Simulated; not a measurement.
# Pd/LiH/Pd: point defects in the barrier

Wanted: T(E) and conductance of Pd/LiH/Pd with and without defects. Both electrodes are Pd fcc(001) sqrt2 x sqrt2; the barrier is LiH rock salt(001) sqrt2 x sqrt2 (non-polar). In the first transport cell, after relaxation, the nearest pair of electrode and barrier is Pd–Li at 2.82 Å, along the normal, at the lower face and Pd–Li at 2.82 Å, along the normal, at the upper one. The defect repeats every 4.0 Å in its plane, so the defects form a dense ordered sheet. All share a net of side 4.01 Å, which strains the lower electrode by +1.8 % and the barrier by +0.0 %, against typed lattice constants near PBE's. The first steps treat the bulk electrodes alone.

Program: an electronic-structure code. Level of theory: PBE DFT, plane waves, PAW files, in the first sound run; inputs show where later runs differ. Results are calculated unless marked as measured.

## (1) The starting structure

Symmetry: I4/mmm, No. 139, tetragonal system. The conventional cell has a = 2.835 Å, b = 2.835 Å, c = 3.891 Å, α = 90.00°, β = 90.00°, γ = 90.00°. Pd has 12 Pd at 2.79 to 2.84 Å nearest.

Coordinates:

```cif
data_structure
_symmetry_space_group_name_H-M 'I4/mmm'
_symmetry_Int_Tables_number 139
_cell_length_a 2.8355
_cell_length_b 2.8355
_cell_length_c 3.8910
_cell_angle_alpha 90.000
_cell_angle_beta 90.000
_cell_angle_gamma 90.000
_cell_volume 31.28
loop_
_atom_site_label
_atom_site_type_symbol
_atom_site_symmetry_multiplicity
_atom_site_Wyckoff_symbol
_atom_site_fract_x
_atom_site_fract_y
_atom_site_fract_z
_atom_site_occupancy
Pd1 Pd 2 a 0.00000 0.00000 0.00000 1
```

## (2) Layer spacing of the electrode

The electrode is held to the junction's net and relaxed along the normal; its spacing is used for the ideal lead layers.

input.yaml

```yaml
crystal:
  lattice:
    - [4.01, 0.0, 0.0]
    - [0.0, 4.01, 0.0]
    - [0.0, 0.0, 3.891]
  atoms:
    - { symbol: Pd, position: [0.0, 0.0, 0.0] }
    - { symbol: Pd, position: [0.5, 0.5, 0.0] }
    - { symbol: Pd, position: [0.5, 0.0, 0.5] }
    - { symbol: Pd, position: [0.0, 0.5, 0.5] }
kpoints:
  mp_grid: { grid: [8, 8, 8] }
scf:
  occupations: { method: fermi_dirac, width: 0.1 }
  max_iter: 150
hamiltonian:
  xc: pbe
relax:
  f_tol: 0.01
  max_steps: 40
  cell: { fix: [a, b, angles] }
```

The run is started by

```console
dft run input.yaml --threads 8 --pin off --max-ram 40960MiB --backend cuda --events-out ev --progress --plain --runs-dir out --max-vram 78GiB
```

Numbers of over 12 decimals in the logs are rounded to 6 here.

What it wrote:

```text
Engine: dft, aarch64-unknown-linux-gnu
Pseudopotentials: kind: paw
Pseudopotential: Pd, paw, valence charge 18, recommended cutoff 420 eV (normal), Pd.paw
Functional definition: PBE
  parameter kappa = 0.804
  parameter beta = 0.066725
  exchange = pbe_x(kappa = kappa, mu = beta*pi^2/3)
  correlation = pbe_c(beta = beta)
[...]
Crystal: 4 atoms, lattice volume = 62.568 Å³
Basis set: ecut = 420 eV, 1229 PW (Γ), exchange–correlation on 54×54×54 points (8 copies of the dense FFT grid, shifted against one another)
Bands: 44, of which v1, the nominal top of the filled ones, is band 36 counted from 1 (35 counted from 0)
Symmetry: 64 space group operations
Space group: I4/mmm (ITA 139), of the structure as read, at distance tolerance 4.0e-5 Å
k-points: 75 of 512
Non-local potential: Pd, projectors of the file, l = 0: 2, l = 1: 2, l = 2: 2, l = 3: 1
PAW form: soft (Blöchl's): semilocal exchange-correlation on the pseudo side does not see the compensation charge
PAW one-centre angular grid: Pd, 590 points (default); XC on 64 Gauss nodes
Initial density: superposition of atomic densities (neutral atoms: chi_scale 0, normalization atom), corrected by the library's trained network
Initial wavefunctions: pseudopotential atomic-orbital guess
[...]
Functional: x = pbe(κ = 0.804, μ = 0.219515), c = pbe(β = 0.066725)
SCF iter   1: F=—  HF=-27891.526701 eV  |F-HF|=—  |Δ(HF+E_count)|=         —  Δρ=3.37e-3  dr2=4.68e-3  ethr=1.77e-3  ⟨swp⟩=5.5  Hψ=12244  notcnv=0
preconditioner: auto → Kerker (q_TF=auto, 2.793 Å⁻¹)  [metal: Δε(μ)=0.003 eV  Ē_g=8.845 eV  σ=0.100 eV  W_gap=0.01  n_scr=26 (ndim 8)  ℏωp=29.7 eV  f_vac=0.000  D(μ)=8.17/eV (n_scr^D=122)]
SCF iter   2: F=—  HF=-27891.526930 eV  |F-HF|=—  |Δ(HF+E_count)|=   2.29e-4  Δρ=1.62e-3  dr2=9.01e-4  ethr=6.51e-6  ⟨swp⟩=1.0  Hψ=3918  notcnv=0
[...]
SCF iter   6: F=-27891.527661 eV  HF=-27891.527661 eV  |F-HF|=8.73e-10  |Δ(HF+E_count)|=   3.88e-8  Δρ=3.10e-6  dr2=4.22e-9  ethr=1.39e-10  ⟨swp⟩=3.5  Hψ=9119  notcnv=0
SCF 1 converged in 6 iterations: F = -27891.527661 eV  dr2 = 4.22e-9
  greatest PAW one-centre occupation: 0.999 electrons in one spin orbital (limit 2), on the Pd atom at site 3 (counted from 0), in its partial waves of l = 0
relax step   1: F+E_penalty+E_count = -27891.52766051 eV  Δ(F+E_penalty+E_count) = +0.000e0 eV  max|allowed force component| = 8.401e-26 eV/Å  Δτ_max = 0.0000 Å  P = -2.855 GPa  Ω = 62.568 Å³  fix = [a, b, alpha, beta, gamma]  reactions: a -3.291, b -3.291 GPa  (6 SCF iters, dr2 threshold 1.00e-7 eV, accepted)
[...]
Crystal: 4 atoms, lattice volume = 61.738 Å³
Basis set: ecut = 420 eV, 1221 PW (Γ), exchange–correlation on 54×54×54 points (8 copies of the dense FFT grid, shifted against one another)
[...]
iter 1 solved again at ethr=3.85e-6 eV; its pass at ethr=3.10e-3 eV (dr2=2.77e-3 eV) is discarded
SCF iter   1: F=—  HF=-27891.532053 eV  |F-HF|=—  |Δ(HF+E_count)|=         —  Δρ=2.85e-3  dr2=2.16e-3  ethr=3.85e-6  ⟨swp⟩=2.0  Hψ=13643  notcnv=0
preconditioner: auto → Kerker (q_TF=auto, 2.799 Å⁻¹)  [metal: Δε(μ)=0.013 eV  Ē_g=8.896 eV  σ=0.100 eV  W_gap=0.03  n_scr=26 (ndim 8)  ℏωp=29.9 eV  f_vac=0.000  D(μ)=7.99/eV (n_scr^D=120)]
SCF iter   2: F=—  HF=-27891.532033 eV  |F-HF|=—  |Δ(HF+E_count)|=   2.04e-5  Δρ=1.40e-3  dr2=5.96e-4  ethr=3.01e-6  ⟨swp⟩=1.0  Hψ=3300  notcnv=0
[...]
SCF iter   6: F=-27891.531888 eV  HF=-27891.531888 eV  |F-HF|=9.50e-10  |Δ(HF+E_count)|=   5.48e-8  Δρ=3.07e-6  dr2=4.43e-9  ethr=1.42e-10  ⟨swp⟩=1.7  Hψ=8660  notcnv=0
SCF 2 converged in 6 iterations: F = -27891.531888 eV  dr2 = 4.43e-9
relax step   2: F+E_penalty+E_count = -27891.53188818 eV  Δ(F+E_penalty+E_count) = -4.228e-3 eV  max|allowed force component| = 3.102e-25 eV/Å  Δτ_max = 0.0000 Å  P = -0.742 GPa  Ω = 61.738 Å³  energy of the carried Pulay correction = +3.244e-4 eV  fix = [a, b, alpha, beta, gamma]  reactions: a -1.367, b -1.367 GPa  (6 SCF iters, dr2 threshold 4.00e-7 eV, accepted)
[...]
Crystal: 4 atoms, lattice volume = 61.907 Å³
[...]
iter 1 solved again at ethr=2.28e-7 eV; its pass at ethr=3.10e-3 eV (dr2=1.64e-4 eV) is discarded
[...]
SCF iter   6: F=-27891.532082 eV  HF=-27891.532082 eV  |F-HF|=5.46e-11  |Δ(HF+E_count)|=   2.86e-9  Δρ=7.05e-7  dr2=2.39e-10  ethr=6.71e-12  ⟨swp⟩=1.0  Hψ=7762  notcnv=0
SCF 3 converged in 6 iterations: F = -27891.532082 eV  dr2 = 2.39e-10
relax step   3: F+E_penalty+E_count = -27891.53208155 eV  Δ(F+E_penalty+E_count) = -1.934e-4 eV  max|allowed force component| = 5.806e-27 eV/Å  Δτ_max = 0.0000 Å  P = -1.190 GPa  Ω = 61.907 Å³  energy of the carried Pulay correction = +2.577e-4 eV  fix = [a, b, alpha, beta, gamma]  reactions: a -1.776, b -1.776 GPa  (6 SCF iters, dr2 threshold 4.00e-7 eV, accepted)
[...]
iter 1 solved again at ethr=3.56e-9 eV; its pass at ethr=3.10e-3 eV (dr2=2.56e-6 eV) is discarded
SCF iter   1: F=—  HF=-27891.531651 eV  |F-HF|=—  |Δ(HF+E_count)|=         —  Δρ=3.43e-5  dr2=1.32e-7  ethr=3.56e-9  ⟨swp⟩=3.7  Hψ=20845  notcnv=0
[...]
SCF iter   2: F=—  HF=-27891.531801 eV  |F-HF|=—  |Δ(HF+E_count)|=   1.50e-4  Δρ=1.65e-5  dr2=2.75e-8  ethr=1.83e-10  ⟨swp⟩=2.8  Hψ=6189  notcnv=0
SCF iter   3: F=—  HF=-27891.531801 eV  |F-HF|=—  |Δ(HF+E_count)|=   2.20e-8  Δρ=2.87e-6  dr2=1.20e-9  ethr=3.81e-11  ⟨swp⟩=3.0  Hψ=6981  notcnv=0
iter 4 did not close the SCF: its close was put off for the readings that it lacked (scf_convergence_deferred on its scf_iter line)
[...]
iter 7 did not close the SCF: its close was put off for the readings that it lacked (scf_convergence_deferred on its scf_iter line)
SCF iter   7: F=-27891.531801 eV  HF=-27891.531801 eV  |F-HF|=1.09e-11  |Δ(HF+E_count)|=  3.64e-12  Δρ=2.68e-9  dr2=2.83e-15  ethr=1.00e-12  ⟨swp⟩=1.0  Hψ=3300  notcnv=0
SCF iter   8: F=-27891.531801 eV  HF=-27891.531801 eV  |F-HF|=0.00e0  |Δ(HF+E_count)|=  3.64e-12  Δρ=6.57e-10  dr2=1.20e-16  ethr=1.00e-12  ⟨swp⟩=1.0  Hψ=6900  notcnv=0
SCF 4 converged in 8 iterations: F = -27891.531801 eV  dr2 = 1.20e-16
relax step   4: F+E_penalty+E_count = -27891.53180053 eV  Δ(F+E_penalty+E_count) = +2.810e-4 eV  max|allowed force component| = 1.321e-29 eV/Å  Δτ_max = 0.0000 Å  P = -1.183 GPa  Ω = 61.907 Å³  fix = [a, b, alpha, beta, gamma]  reactions: a -1.771, b -1.771 GPa  stress off target by 5.58e-3 GPa on what of the cell is left free  SCF on the basis re-selected at this cell (its energy is not comparable with the rows above)  (8 SCF iters)
basis re-selected at this cell: Δ(F+E_penalty+E_count) = +2.810e-4 eV, ΔP = +0.007 GPa vs the last step (what re-selecting the basis moved, of the pressure what is left beyond the Pulay correction that the steps carried, after the strain that the cell walked since its last selection, with what the two solves' SCF thresholds leave and, on support functions, any second-order correction that the steps lacked; it is no m [...]
SCF converged after 8 iterations
Free energy (F): -27891.531801 eV
Harris-Foulkes:  -27891.531801 eV  (|F-HF|=0.00e0)
Internal energy: -27891.276177 eV  (E = F + TS)
E sigma→0 (E₀):  -27891.403989 eV
Entropy (-TS):   -0.255624 eV (-63.906 meV/atom)
Fermi energy:    18.607657 eV
--- Per-component energies (eV) ---
  E_band       = -623.034363
  E_kinetic    = 2051.856814
  E_local      = -7265.572965  (includes V_loc(G=0)·N_el)
  E_nonlocal   = 869.092556
  E_hartree    = 2941.967820
  E_xc         = -673.471760
  E_vxc        = -844.816490  (∫ρ·V_xc dr)
  E_paw        = -15000.880942  (= ΣΔE_a)
  E_vpaw       = -1317.530802  (= ΣTr[D̂ρ^β])
  E_aug_tail   = 0.000882  (compensation charges beyond the density's cutoff)
  E_ewald      = -10814.268582
  E_smearing   = -0.255624  (= −TS)
  E_closure    = -0.000000  (closes the sum)
  Σ components = -27891.531801   (vs F -27891.531801, Δ=0.00e0)
--- Forces (eV/Å), atoms counted from 1 ---
  atom   1  Pd     0.00000000    -0.00000000     0.00000000
  atom   2  Pd    -0.00000000    -0.00000000    -0.00000000
  atom   3  Pd    -0.00000000     0.00000000    -0.00000000
  atom   4  Pd     0.00000000    -0.00000000    -0.00000000
  max |Σ_I F_I| component: 1.74e-29 eV/Å
--- Stress (GPa, compression-positive) ---
       -1.771166       0.000000       0.000000
        0.000000      -1.771166      -0.000000
        0.000000      -0.000000      -0.005580
  P = ⅓ Tr σ = -1.1826 GPa (-11.826 kbar)
--- Band table (eV; the first three rows and the last of 75) ---
  k-point 0: bands = [... 32 lower, 18.7089, 18.8479, 18.8479, 18.9456, 18.9456, 21.6607, 21.6607, 22.4450, ... 4 higher]
  k-point 1: bands = [... 32 lower, 18.4602, 18.6725, 18.6725, 18.7093, 18.7093, 21.5404, 22.4058, 22.4058, ... 4 higher]
  k-point 2: bands = [... 32 lower, 18.2179, 18.2179, 18.3117, 18.7104, 18.7104, 19.7770, 23.8696, 23.8696, ... 4 higher]
  k-point 74: bands = [... 32 lower, 18.6266, 18.6266, 18.6266, 18.6266, 19.6797, 19.6797, 19.6797, 19.6797, ... 4 higher]
--- Relaxed structure (3 steps of the walk, 3 accepted, 1 SCFs on fresh bases) ---
  F+E_penalty+E_count = -27891.53180053 eV   max|allowed force component| = 1.321e-29 eV/Å   (the final SCF, on the basis selected at the relaxed cell)
  cell:  # Å, volume = 61.9074 Å³
    - [4.01, 0, 0]
    - [0, 4.01, 0]
    - [0, 0, 3.849936]
  atoms:
    - { symbol: Pd, position: [0, 0, 0] }
    - { symbol: Pd, position: [0.5, 0.5, 0] }
    - { symbol: Pd, position: [0.5, 0, 0.5] }
    - { symbol: Pd, position: [0, 0.5, 0.5] }
```

The job ended after 2.5 s (1 × NVIDIA GB200 with 8 threads of Arm Neoverse V2, shared host; peak memory 1.1 GiB; 4.2 s of CPU time).

Step by step:

```
step  energy less that of the first step (eV)  largest force component (eV/Å)  pressure (GPa)  volume (Å³)
   1                                   0.0000                          0.0000           -2.85        62.57
   2                                  -0.0042                          0.0000           -0.74        61.74
   3                                  -0.0044                          0.0000           -1.19        61.91
  4*                                  -0.0041                          0.0000           -1.18        61.91
```

Relaxation steps marked * repeat the geometry before them on a plane-wave basis chosen anew for their cell, so energy and pressure can jump there.

The run keeps the 64 symmetry operations that it works with, so distortions that break them were not tested.

```
     cell as run  before  after  change
           a (Å)   4.010  4.010  +0.0 %
           b (Å)   4.010  4.010  +0.0 %
           c (Å)   3.891  3.850  -1.1 %
volume (Å³/atom)   15.64  15.48  -1.1 %
```

Final coordinates:

```xyz
4
Lattice="4.0100 0.0000 0.0000 0.0000 4.0100 0.0000 0.0000 0.0000 3.8499" Properties=species:S:1:pos:R:3 pbc="T T T"
Pd    0.0000    0.0000    0.0000
Pd    2.0050    2.0050    0.0000
Pd    2.0050    0.0000    1.9250
Pd    0.0000    2.0050    1.9250
```

This step gave:

| Property | Result |
| --- | --- |
| free energy | -27891.5318 eV |
| Fermi energy | 18.61 eV |
| pressure | -1.183 GPa |

The cell shrank by 1.1 % in volume.

[end of part 1 of 7]

[Logs are printed without paths, hosts, clocks, repeated set-up lines and the standing remarks that a program may print on its own settings, such as how far it seeks lower states.]

[Hosts, paths, dates, database ids (printed as entryN), source tags and the programs' standing remarks are cut or masked in the printed files.]
